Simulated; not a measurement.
**BP monolayer: modes against uniaxial strain along the armchair direction, normal to a, with the width clamped**

Aim: how do the optical modes of BP monolayer shift and split under this strain?

Program: an electronic-structure code. Level of theory: DFT LDA, scalar-relativistic, plane waves, PAW; PAW set soft_1. Results are calculated unless marked as measured.

## 1. The structure

The cell holds 2 atoms: 1 B and 1 P. Cell: a = 3.210 Å, b = 3.210 Å, c = 23.800 Å, α = 90.0°, β = 90.0°, γ = 120.0°. Vacuum lies along c. The height across the vacuum is the one that the program set for its solve, not the one typed.

## 2. Relaxation

The cell and atoms are relaxed, since residual forces and stress would shift the frequencies. The program lengthens the typed cell of 20.0 Å along the normal to 23.8 Å, as its cut-off of the electrostatics needs, and moves no atom.

Contents of input.yaml:

```yaml
crystal:
  lattice:
    - [3.21, 0.0, 0.0]
    - [-1.605, 2.77994, 0.0]
    - [0.0, 0.0, 20.0]
  atoms:
    - { symbol: B, position: [0.333333, 0.666667, 0.5] }
    - { symbol: P, position: [0.666667, 0.333333, 0.5] }
  periodic: [true, true, false]
kpoints:
  mp_grid: { grid: [12, 12, 1] }
hamiltonian:
  xc: lda
  pseudopotentials: { kind: paw, paw: { folder: soft_1 }, xc_functional: pbe }
scf:
  occupations: { method: gaussian, width: 0.02 }
output:
  forces: true
  stress: true
  eigenvalues: true
  write_density: true
  write_potential: true
  elf: true
  volumetric_format: npy
relax:
  adjacent_minimum: "off"
  f_tol: 0.005
  max_steps: 80
  cell: { stress_2d_tol: 0.02 }
```

Started as:

```console
dft run input.yaml --threads 4 --pin off --max-ram 16384MiB --backend cpu --events-out ev --progress --plain --runs-dir out
```

Numbers of over 12 decimals in the logs are rounded to 6 here.

The program printed:

```text
Warning: crystal.periodic: the lattice vector that does not repeat stood 0.000° off the slab's normal, 20.000 Å along it as the deck builds it. The run solves the slab on a vector along the normal, 23.800 Å long, with every atom where it was (on the deck's vector they left 20.00 Å outside them, and the widest stretch free of ions among them is 0.00 Å). A fractional position that the run reports is one of the run's ce [...]
Warning: the atoms were moved onto the symmetric positions of the space group found under crystal.symmetry.tolerance 1.0e-5 (fractional; no operation is sought that the atoms, as they stand in a round, miss by more than twice it, and no atom is moved by as much as it), and the run uses the moved positions. Before a round's move an operation carried an atom to 3.21e-6 Å from where it should land, the largest such dist [...]
crystal.periodic: the lattice vector that does not repeat stood 0.000° off the slab's normal, 20.000 Å along it as the deck builds it. The run solves the slab on a vector along the normal, 23.800 Å long, with every atom where it was (on the deck's vector they left 20.00 Å outside them, and the widest stretch free of ions among them is 0.00 Å). A fractional position that the run reports is one of the run's cell, which [...]
Engine: dft, aarch64-unknown-linux-gnu
Pseudopotentials: kind: paw
Pseudopotential: B, paw, valence charge 3, recommended cutoff 420 eV (normal), soft_1/B.paw
Pseudopotential: P, paw, valence charge 5, recommended cutoff 420 eV (normal), soft_1/P.paw
Functional definition: SPW92
  exchange = slater_x
  correlation = pw_c
Crystal: 2 atoms, lattice volume = 212.382 Å³
Basis set: ecut = 420 eV, 4207 PW (Γ)
Bands: 8, of which v1, the nominal top of the filled ones, is band 4 counted from 1 (3 counted from 0)
Symmetry: 12 space group operations
Space group: P-6m2 (ITA 187), of the structure as read, at distance tolerance 6.0e-5 Å
k-points: 19 of 144 (time reversal used)
Non-local potential: B, projectors of the file, l = 0: 2, l = 1: 2, l = 2: 1
Non-local potential: P, projectors of the file, l = 0: 2, l = 1: 2, l = 2: 1
PAW form: soft (Blöchl's): semilocal exchange-correlation on the pseudo side does not see the compensation charge
PAW frozen core: B, regenerated for the run's functional, and the local potential with it (the file was generated under x = pbe(κ = 0.804, μ = 0.219515), c = pbe(β = 0.066725))
PAW frozen core: P, regenerated for the run's functional, and the local potential with it (the file was generated under x = pbe(κ = 0.804, μ = 0.219515), c = pbe(β = 0.066725))
PAW one-centre angular grid: B, 110 points (default); XC on 64 Gauss nodes
PAW one-centre angular grid: P, 110 points (default); XC on 64 Gauss nodes
Initial density: superposition of atomic densities (neutral atoms: chi_scale 0, normalization atom)
Initial wavefunctions: pseudopotential atomic-orbital guess
Functional: x = slater, c = lda
SCF iter   1: F=—  HF=-876.459690 eV  |F-HF|=—  |Δ(HF+E_count)|=         —  Δρ=3.08e-2  dr2=2.43e0  ethr=3.10e-3  ⟨swp⟩=12.2  Hψ=2203  notcnv=0
preconditioner: auto → LDOS  [insulator: Δε(μ)=0.025 eV  Ē_g=11.937 eV  σ=0.020 eV  W_gap=0.63  n_scr=10 (ndim 8)  ℏωp=7.2 eV  f_vac=0.770  D(μ)=1.05/eV (n_scr^D=6)  ε∞_Penn≈1.4  β→1.0]
SCF iter   2: F=—  HF=-875.592114 eV  |F-HF|=—  |Δ(HF+E_count)|=   8.68e-1  Δρ=1.03e-2  dr2=1.51e-1  ethr=3.10e-3  ⟨swp⟩=5.2  Hψ=636  notcnv=0
preconditioner: auto → none  [insulator: Δε(μ)=1.031 eV  Ē_g=11.168 eV  σ=0.020 eV  W_gap=1.00  n_scr=10 (ndim 8)  ℏωp=7.2 eV  f_vac=0.786  D(μ)=0.00/eV (n_scr^D=0)  ε∞_Penn≈1.4  β→0.5]
SCF iter   3: F=—  HF=-875.574103 eV  |F-HF|=—  |Δ(HF+E_count)|=   1.80e-2  Δρ=1.76e-3  dr2=3.32e-3  ethr=1.89e-3  ⟨swp⟩=3.1  Hψ=411  notcnv=0
SCF iter   4: F=—  HF=-875.576756 eV  |F-HF|=—  |Δ(HF+E_count)|=   2.65e-3  Δρ=6.35e-4  dr2=1.18e-3  ethr=4.15e-5  ⟨swp⟩=4.6  Hψ=473  notcnv=0
SCF iter   5: F=—  HF=-875.576511 eV  |F-HF|=—  |Δ(HF+E_count)|=   2.45e-4  Δρ=9.75e-5  dr2=9.02e-6  ethr=1.47e-5  ⟨swp⟩=2.5  Hψ=300  notcnv=0
SCF iter   6: F=—  HF=-875.576531 eV  |F-HF|=—  |Δ(HF+E_count)|=   1.96e-5  Δρ=1.07e-5  dr2=1.96e-7  ethr=1.13e-7  ⟨swp⟩=3.3  Hψ=376  notcnv=0
iter 7 did not close the SCF: its close was put off until two iterations running show no level that it waits for move by more than its bar (scf_convergence_deferred on its scf_iter line)
SCF iter   7: F=-875.576532 eV  HF=-875.576532 eV  |F-HF|=5.51e-10  |Δ(HF+E_count)|=   9.41e-7  Δρ=1.20e-6  dr2=1.57e-9  ethr=1.25e-9  ⟨swp⟩=18.8  Hψ=1722  notcnv=0
iter 8 did not close the SCF: its close was put off until two iterations running show no level that it waits for move by more than its bar (scf_convergence_deferred on its scf_iter line)
SCF iter   8: F=-875.576532 eV  HF=-875.576532 eV  |F-HF|=2.14e-11  |Δ(HF+E_count)|=  6.43e-10  Δρ=2.98e-7  dr2=8.66e-11  ethr=1.97e-11  ⟨swp⟩=7.6  Hψ=928  notcnv=0
SCF iter   9: F=-875.576532 eV  HF=-875.576532 eV  |F-HF|=9.09e-13  |Δ(HF+E_count)|=  1.94e-11  Δρ=5.82e-8  dr2=3.31e-12  ethr=1.08e-12  ⟨swp⟩=6.9  Hψ=802  notcnv=0
SCF 1 converged in 9 iterations: F = -875.576532 eV  dr2 = 3.31e-12
  greatest PAW one-centre occupation: 0.763 electrons in one spin orbital (limit 2), on the P atom at site 1 (counted from 0), in its partial waves of l = 0
relax step   1: F+E_penalty+E_count = -875.57653202 eV  Δ(F+E_penalty+E_count) = +0.000e0 eV  max|allowed force component| = 1.480e-16 eV/Å  Δτ_max = 0.0000 Å  P = -1.807 N/m  Ω = 212.382 Å³  fix = [c, alpha, beta]  reactions: c -0.000 N/m  (9 SCF iters, dr2 threshold 1.00e-7 eV, accepted)
Crystal: 2 atoms, lattice volume = 210.459 Å³
Basis set: ecut = 420 eV, 4147 PW (Γ)
Initial density: handed on by an earlier stage of this run
Initial wavefunctions: those handed on with the density
iter 1 solved again at ethr=2.96e-5 eV; its pass at ethr=3.10e-3 eV (dr2=2.37e-3 eV) is discarded
SCF iter   1: F=—  HF=-875.584544 eV  |F-HF|=—  |Δ(HF+E_count)|=         —  Δρ=8.30e-4  dr2=2.26e-3  ethr=2.96e-5  ⟨swp⟩=2.8  Hψ=1680  notcnv=0
preconditioner: auto → none  [insulator: Δε(μ)=0.791 eV  Ē_g=11.276 eV  σ=0.020 eV  W_gap=1.00  n_scr=10 (ndim 8)  ℏωp=7.2 eV  f_vac=0.788  D(μ)=0.00/eV (n_scr^D=0)  ε∞_Penn≈1.4]
SCF iter   2: F=—  HF=-875.583756 eV  |F-HF|=—  |Δ(HF+E_count)|=   7.88e-4  Δρ=2.53e-4  dr2=1.63e-4  ethr=2.82e-5  ⟨swp⟩=2.7  Hψ=302  notcnv=0
SCF iter   3: F=—  HF=-875.583697 eV  |F-HF|=—  |Δ(HF+E_count)|=   5.86e-5  Δρ=7.54e-5  dr2=1.09e-5  ethr=2.04e-6  ⟨swp⟩=3.1  Hψ=271  notcnv=0
[...]
SCF iter   1: F=—  HF=-875.587784 eV  |F-HF|=—  |Δ(HF+E_count)|=         —  Δρ=9.89e-4  dr2=3.15e-3  ethr=4.10e-5  ⟨swp⟩=2.6  Hψ=1692  notcnv=0
preconditioner: auto → none  [insulator: Δε(μ)=0.768 eV  Ē_g=11.340 eV  σ=0.020 eV  W_gap=1.00  n_scr=12 (ndim 8)  ℏωp=7.3 eV  f_vac=0.789  D(μ)=0.00/eV (n_scr^D=0)  ε∞_Penn≈1.4]
SCF iter   2: F=—  HF=-875.586675 eV  |F-HF|=—  |Δ(HF+E_count)|=   1.11e-3  Δρ=2.93e-4  dr2=2.12e-4  ethr=3.94e-5  ⟨swp⟩=3.0  Hψ=316  notcnv=0
SCF iter   3: F=—  HF=-875.586605 eV  |F-HF|=—  |Δ(HF+E_count)|=   6.96e-5  Δρ=8.78e-5  dr2=1.39e-5  ethr=2.65e-6  ⟨swp⟩=2.8  Hψ=259  notcnv=0
SCF iter   4: F=—  HF=-875.586595 eV  |F-HF|=—  |Δ(HF+E_count)|=   1.02e-5  Δρ=2.85e-5  dr2=1.03e-6  ethr=1.74e-7  ⟨swp⟩=2.7  Hψ=253  notcnv=0
iter 5 did not close the SCF: its close was put off until two iterations running show no level that it waits for move by more than its bar (scf_convergence_deferred on its scf_iter line)
SCF iter   5: F=-875.586594 eV  HF=-875.586594 eV  |F-HF|=3.52e-8  |Δ(HF+E_count)|=   3.87e-7  Δρ=5.67e-6  dr2=5.66e-8  ethr=2.50e-9  ⟨swp⟩=17.6  Hψ=1622  notcnv=0
iter 6 did not close the SCF: its close was put off until two iterations running show no level that it waits for move by more than its bar (scf_convergence_deferred on its scf_iter line)
SCF iter   6: F=-875.586594 eV  HF=-875.586594 eV  |F-HF|=1.85e-10  |Δ(HF+E_count)|=   2.12e-8  Δρ=4.78e-7  dr2=3.52e-10  ethr=7.07e-10  ⟨swp⟩=9.4  Hψ=1074  notcnv=0
SCF iter   7: F=-875.586594 eV  HF=-875.586594 eV  |F-HF|=2.05e-12  |Δ(HF+E_count)|=  1.16e-10  Δρ=3.92e-8  dr2=2.75e-12  ethr=4.40e-12  ⟨swp⟩=6.9  Hψ=921  notcnv=0
SCF 3 converged in 7 iterations: F = -875.586594 eV  dr2 = 2.75e-12
  greatest PAW one-centre occupation: 0.766 electrons in one spin orbital (limit 2), on the P atom at site 1 (counted from 0), in its partial waves of l = 0
relax step   3: F+E_penalty+E_count = -875.58659429 eV  Δ(F+E_penalty+E_count) = -2.901e-3 eV  max|allowed force component| = 1.850e-16 eV/Å  Δτ_max = 0.0000 Å  P = +0.042 N/m  Ω = 208.232 Å³  energy of the carried Pulay correction = +2.732e-4 eV  fix = [c, alpha, beta]  reactions: c +0.000 N/m  (7 SCF iters, dr2 threshold 2.00e-7 eV, accepted)
[...]
relax step   4: F+E_penalty+E_count = -875.58659319 eV  Δ(F+E_penalty+E_count) = +1.105e-6 eV  max|allowed force component| = 9.252e-17 eV/Å  Δτ_max = 0.0000 Å  P = -0.001 N/m  Ω = 208.324 Å³  energy of the carried Pulay correction = +2.671e-4 eV  fix = [c, alpha, beta]  reactions: c -0.000 N/m  (4 SCF iters, dr2 threshold 4.49e-9 eV, accepted)
Initial wavefunctions: pseudopotential atomic-orbital guess (no wavefunctions were taken with the density)
iter 1 solved again at ethr=7.43e-6 eV; its pass at ethr=3.10e-3 eV (dr2=5.95e-4 eV) is discarded
SCF iter   1: F=—  HF=-875.586360 eV  |F-HF|=—  |Δ(HF+E_count)|=         —  Δρ=1.20e-5  dr2=4.06e-8  ethr=7.43e-6  ⟨swp⟩=4.0  Hψ=2686  notcnv=0
eigensolver tolerance schedule: the retry pair's looser diagonalisation over-reported the residual by 14634.83 of it (diagonalisation noise at an unbounded share of the residual, at the tolerance the schedule requests for it); recorded, not acted on — ethr = c·dr2/N_el stays at c = 1.0e-1
preconditioner: auto → none  [insulator: Δε(μ)=0.804 eV  Ē_g=11.305 eV  σ=0.020 eV  W_gap=1.00  n_scr=12 (ndim 8)  ℏωp=7.3 eV  f_vac=0.789  D(μ)=0.00/eV (n_scr^D=0)  ε∞_Penn≈1.4]
SCF iter   2: F=—  HF=-875.586354 eV  |F-HF|=—  |Δ(HF+E_count)|=   5.95e-6  Δρ=6.42e-6  dr2=2.03e-8  ethr=5.08e-10  ⟨swp⟩=5.6  Hψ=471  notcnv=0
SCF iter   3: F=—  HF=-875.586354 eV  |F-HF|=—  |Δ(HF+E_count)|=   8.99e-9  Δρ=3.21e-6  dr2=2.56e-9  ethr=2.53e-10  ⟨swp⟩=2.9  Hψ=245  notcnv=0
SCF iter   4: F=—  HF=-875.586354 eV  |F-HF|=—  |Δ(HF+E_count)|=   3.95e-9  Δρ=1.35e-6  dr2=5.62e-10  ethr=3.20e-11  ⟨swp⟩=1.8  Hψ=189  notcnv=0
SCF iter   5: F=—  HF=-875.586354 eV  |F-HF|=—  |Δ(HF+E_count)|=  8.32e-10  Δρ=3.79e-7  dr2=1.66e-10  ethr=7.03e-12  ⟨swp⟩=1.9  Hψ=201  notcnv=0
SCF iter   6: F=—  HF=-875.586354 eV  |F-HF|=—  |Δ(HF+E_count)|=  1.14e-13  Δρ=7.33e-8  dr2=9.74e-12  ethr=2.07e-12  ⟨swp⟩=2.8  Hψ=256  notcnv=0
SCF iter   7: F=-875.586354 eV  HF=-875.586354 eV  |F-HF|=6.82e-13  |Δ(HF+E_count)|=  4.55e-13  Δρ=3.17e-8  dr2=2.14e-12  ethr=1.00e-12  ⟨swp⟩=9.7  Hψ=1007  notcnv=0
SCF 5 converged in 7 iterations: F = -875.586354 eV  dr2 = 2.14e-12
relax step   5: F+E_penalty+E_count = -875.58635391 eV  Δ(F+E_penalty+E_count) = +2.393e-4 eV  max|allowed force component| = 1.758e-16 eV/Å  Δτ_max = 0.0000 Å  P = -0.007 N/m  Ω = 208.324 Å³  fix = [c, alpha, beta]  reactions: c -0.000 N/m  stress off target by 6.91e-3 N/m on what of the cell is left free  SCF on the basis re-selected at this cell (its energy is not comparable with the rows above)  (7 SCF iters)
basis re-selected at this cell: Δ(F+E_penalty+E_count) = +2.393e-4 eV, ΔP = -0.006 N/m vs the last step (what re-selecting the basis moved, of the pressure what is left beyond the Pulay correction that the steps carried, after the strain that the cell walked since its last selection, with what the two solves' SCF thresholds leave and, on support functions, any second-order correction that the steps lacked; it is no m [...]
WARN: The output density's exchange-correlation potential varies sharply where the density is thin. Do not read a vacuum level from v_tot or v_xc, or from such a field of the output density. On a cell that repeats whose density bears no net charge and no dipole along the vacuum's axis use v_es (v_loc + v_h of the components); under efield.dipole_correction with no amplitude use v_es + v_field, which holds any externa [...]
SCF converged after 7 iterations
Free energy (F): -875.586354 eV
Harris-Foulkes:  -875.586354 eV  (|F-HF|=6.82e-13)
Internal energy: -875.586354 eV  (E = F + TS)
E sigma→0 (E₀):  -875.586354 eV
Fermi energy:    -4.863298 eV
--- Per-component energies (eV) ---
  E_band       = -90.797902
  E_kinetic    = 118.875686
  E_local      = -3598.618684  (includes V_loc(G=0)·N_el)
  E_nonlocal   = 42.641276
  E_hartree    = 1728.379249
  E_xc         = -104.303183
  E_vxc        = -99.028654  (∫ρ·V_xc dr)
  E_paw        = -601.563909  (= ΣΔE_a)
  E_vpaw       = -11.426016  (= ΣTr[D̂ρ^β])
  E_aug_tail   = 0.000008  (compensation charges beyond the density's cutoff)
  E_ewald      = 1538.840018
  E_core_change = 0.163186  (= ΣΔE_core)
  E_smearing   = -0.000000  (= −TS)
  E_closure    = 0.000000  (closes the sum)
  Σ components = -875.586354   (vs F -875.586354, Δ=0.00e0)
--- Forces (eV/Å), atoms counted from 1 ---
  atom   1  B      0.00000000     0.00000000     0.00000000
  atom   2  P     -0.00000000     0.00000000     0.00000000
  max |Σ_I F_I| component: 3.89e-16 eV/Å
--- 2D stress c σ (N/m, compression-positive) ---
       -0.006909      -0.000000       0.000000
       -0.000000      -0.006909      -0.000000
        0.000000      -0.000000      -0.000000
  P = ½ c Tr σ = -0.0069 N/m
--- Band table (eV; the first three rows and the last of 19) ---
  k-point 0: bands = ["-19.0630", "-9.5854", "-6.9319", "-6.9319", "-1.5763 (-1.5764°)", "-0.5880", "-0.5880", "-0.2532"]
  k-point 1: bands = ["-18.9556", "-9.4677", "-7.4603", "-7.1420", "-1.4553 (-1.4554°)", "-0.7727 (-0.7727°)", "-0.1501", "-0.1190"]
  k-point 2: bands = ["-18.6363", "-9.1170", "-8.7189", "-7.6265", "-1.2995 (-1.2995°)", "-0.9567 (-0.9567°)", "0.2801", "0.9507"]
  k-point 18: bands = ["-15.5588", "-13.1432", "-11.7202", "-5.2654", "-4.4612", "0.9167", "2.0575", "3.0826"]
  ° read free of the cell's end (the report's vacuum.weakly_bound_levels)
--- Relaxed structure (4 steps of the walk, 4 accepted, 1 SCFs on fresh bases) ---
  F+E_penalty+E_count = -875.58635391 eV   max|allowed force component| = 1.758e-16 eV/Å   (the final SCF, on the basis selected at the relaxed cell)
  cell:  # Å, volume = 208.3243 Å³
    - [3.179188, 0, 0]
    - [-1.589594, 2.753257, 0]
    - [0, 0, 23.8]
  atoms:
    - { symbol: B, position: [0.333333, 0.666667, 0.420168] }
    - { symbol: P, position: [0.666667, 0.333333, 0.420168] }
```

Elapsed: 7 s, on 4 threads of Arm Neoverse V1, shared host; peak memory 0.44 GiB; 26 s of CPU time.

Relaxation path:

```
step  energy less that of the first step (eV)  largest force component (eV/Å)  volume (Å³)
   1                                   0.0000                          0.0000       212.38
   2                                  -0.0072                          0.0000       210.46
   3                                  -0.0101                          0.0000       208.23
   4                                  -0.0101                          0.0000       208.32
  5*                                  -0.0098                          0.0000       208.32
```

Relaxation steps marked * repeat the geometry before them on a plane-wave basis chosen anew for their cell, so energy and pressure can jump there.

The run keeps the 12 symmetry operations that it works with, so distortions that break them were not tested.

```
cell as run  before  after  change
      a (Å)   3.210  3.179  -1.0 %
      b (Å)   3.210  3.179  -1.0 %
```

The relaxed structure:

```xyz
2
Lattice="3.1792 0.0000 0.0000 -1.5896 2.7533 0.0000 0.0000 0.0000 23.8000" Properties=species:S:1:pos:R:3
B     0.0000    1.8355   10.0000
P     1.5896    0.9178   10.0000
```

Numbers from this step:

| Quantity | Value |
| --- | --- |
| gap on the k-mesh | 0.8042 eV |
| area per atom | 4.377 Å² |

Valence density in the ab plane at fractional z = 0.420, with atoms of B and P within 0.2 Å of it. It is the smooth field of the valence electrons, not physical close to the nuclei.

Ten even steps from '0' (0.1 e/Å³) to '9' (1.1 e/Å³):
```
0001357997531000
0012468986421000
1124578875421100
2345665665432212
4567633676543333
6788535887665456
9998668999875568
9987678999854589
9765567998522589
6544456885101588
4322346752002566
2111235542124553
1001234555555432
0000135688865310
0000236899863200
0001246999642100
```
Columns run along a (3.2 Å), rows up along b (3.2 Å). Atoms in or near the plane, at fractional coordinates: B at (0.33, 0.67), P at (0.67, 0.33).

Electrostatic potential energy in the ab plane at fractional z = 0.420, with atoms of B and P within 0.2 Å of it. With pseudopotentials it is smooth inside the atoms' cores, unlike the true potential.

Ten even steps from '0' (-55 eV) to '9' (-3 eV):
```
9999987777899999
9999875457899999
9998631136899999
9986211126899999
8873111137888888
8751111157876567
7741111477532235
7753235774100014
7776677741000014
8888888510000015
8999987300000037
9999986200000268
9999985200002589
9999986311136899
9999987544578999
9999988777889999
```
Columns run along a (3.2 Å; values clipped at the 3rd and 97th percentile), rows up along b (3.2 Å). Atoms in or near the plane, at fractional coordinates: B at (0.33, 0.67), P at (0.67, 0.33).

ELF in the ab plane at fractional z = 0.420, with atoms of B and P within 0.2 Å of it. It is the smooth field of the valence electrons, not physical close to the nuclei.

Values, 16 rows by 16 columns:
```
0.05 0.08 0.19 0.40 0.63 0.81 0.89 0.92 0.93 0.89 0.80 0.63 0.39 0.19 0.08 0.05
0.11 0.19 0.33 0.49 0.65 0.76 0.83 0.85 0.82 0.76 0.65 0.49 0.33 0.19 0.11 0.09
0.28 0.40 0.49 0.55 0.55 0.51 0.47 0.47 0.51 0.55 0.55 0.49 0.39 0.28 0.21 0.21
0.54 0.63 0.65 0.55 0.31 0.10 0.04 0.10 0.31 0.55 0.65 0.63 0.54 0.41 0.35 0.41
0.76 0.81 0.76 0.51 0.10 0.00 0.00 0.11 0.51 0.76 0.80 0.77 0.64 0.51 0.51 0.64
0.89 0.89 0.83 0.47 0.04 0.00 0.04 0.47 0.82 0.89 0.89 0.80 0.64 0.52 0.63 0.80
0.94 0.92 0.85 0.47 0.10 0.11 0.47 0.85 0.93 0.94 0.89 0.73 0.43 0.43 0.72 0.89
0.95 0.93 0.82 0.51 0.31 0.51 0.82 0.93 0.94 0.93 0.78 0.33 0.10 0.33 0.78 0.93
0.94 0.89 0.76 0.55 0.55 0.76 0.89 0.94 0.93 0.82 0.30 0.02 0.01 0.30 0.82 0.92
0.89 0.80 0.65 0.55 0.65 0.80 0.89 0.89 0.78 0.30 0.00 0.02 0.00 0.30 0.79 0.89
0.77 0.63 0.49 0.49 0.63 0.77 0.80 0.73 0.33 0.02 0.02 0.01 0.01 0.32 0.73 0.80
0.54 0.39 0.33 0.39 0.54 0.64 0.64 0.43 0.10 0.01 0.00 0.01 0.12 0.43 0.63 0.64
0.28 0.19 0.19 0.28 0.41 0.51 0.52 0.43 0.33 0.30 0.30 0.32 0.43 0.52 0.51 0.41
0.11 0.08 0.11 0.21 0.35 0.51 0.63 0.72 0.78 0.82 0.79 0.73 0.63 0.51 0.36 0.21
0.05 0.05 0.09 0.21 0.41 0.64 0.80 0.89 0.93 0.92 0.89 0.80 0.64 0.41 0.21 0.09
0.03 0.05 0.11 0.28 0.54 0.76 0.89 0.94 0.95 0.94 0.89 0.77 0.54 0.28 0.11 0.05
```
Columns run along a (3.2 Å), rows up along b (3.2 Å). Atoms in or near the plane, at fractional coordinates: B at (0.33, 0.67), P at (0.67, 0.33).

(Part 1 of 3 ends here.)

[Logs are printed without paths, hosts, clocks, repeated set-up lines and the standing remarks that a program may print on its own settings, such as how far it seeks lower states.]

[Hosts, paths, dates, database ids (printed as entryN), source tags and the programs' standing remarks are cut or masked in the printed files.]
